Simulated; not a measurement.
SnH5CBr3N2 (CH(NH2)2SnBr3), computed twice by G0W0.

The structure was built from a prototype and need not be the compound's stable phase.

```xyz
12
Lattice="5.9650 0.0139 0.4905 0.0139 5.9771 -0.0193 0.4905 -0.0193 5.9656" Properties=species:S:1:pos:R:3 pbc="T T T"
C    -0.1089    5.6152    0.1158
H    -0.4204    4.6289    0.4624
N     5.6728    0.1625    5.5896
N     0.8843    0.2087    0.7508
H     4.4326    5.6491   -0.8392
H     1.3784    5.7080    1.4952
H     5.9226    1.0664    5.1721
H     1.7601    1.0989    6.4377
Sn    3.1941    2.9788    3.2468
Br    2.7661    3.0395    0.0657
Br    3.2183   -0.1987    3.2211
Br    0.4191    2.9810    3.2102
```

The structure was relaxed with PBE-D3(BJ). The runs that relaxed it are not among those shown. PAW set soft_2, made with PBE.

The first (start PBE, 4×4×4 mesh, 881 empty bands, screening to 150 eV; 1 × NVIDIA H100 80GB HBM3 (shared by 6 runs) with 3 threads of AMD EPYC 7R13 (Zen 3), shared host) gave, on its mesh: starting gap 1.41 eV, G0W0 gap 2.41 eV, RPA ε∞ (mean) 5.45, 6.7 min.

Question: The second changes empty bands from 881 to 222 and screening cutoff (eV) from 150.0 to 60. What does it give?

It gave: starting gap 1.41 eV, G0W0 gap 2.22 eV, RPA ε∞ (mean) 5.48, 64 s. The G0W0 gap moves by −0.19 eV, +0.00 eV from the start and −0.19 eV from the correction. Σc changes by +0.47 eV at the valence top and +0.27 eV at the conduction bottom, and Σx − Vxc between them by +0.00 eV.

Limits: not at the basis limit; no spin-orbit coupling.

[Paths, hosts, dates, memory and timing lines, banners, echoed tables and standing remarks are left out of the program output.]

[Logs are printed without paths, hosts, clocks, repeated set-up lines and the standing remarks that a program may print on its own settings, such as how far it seeks lower states.]

[Runs of the session that timed out or met a known fault of the program may be left out.]

[Cells called generated may have been cut or substituted from an entry of the Crystallography Open Database or the Materials Project.]

[Hosts, paths, dates, database ids (printed as entryN), source tags and the programs' standing remarks are cut or masked in the printed files.]
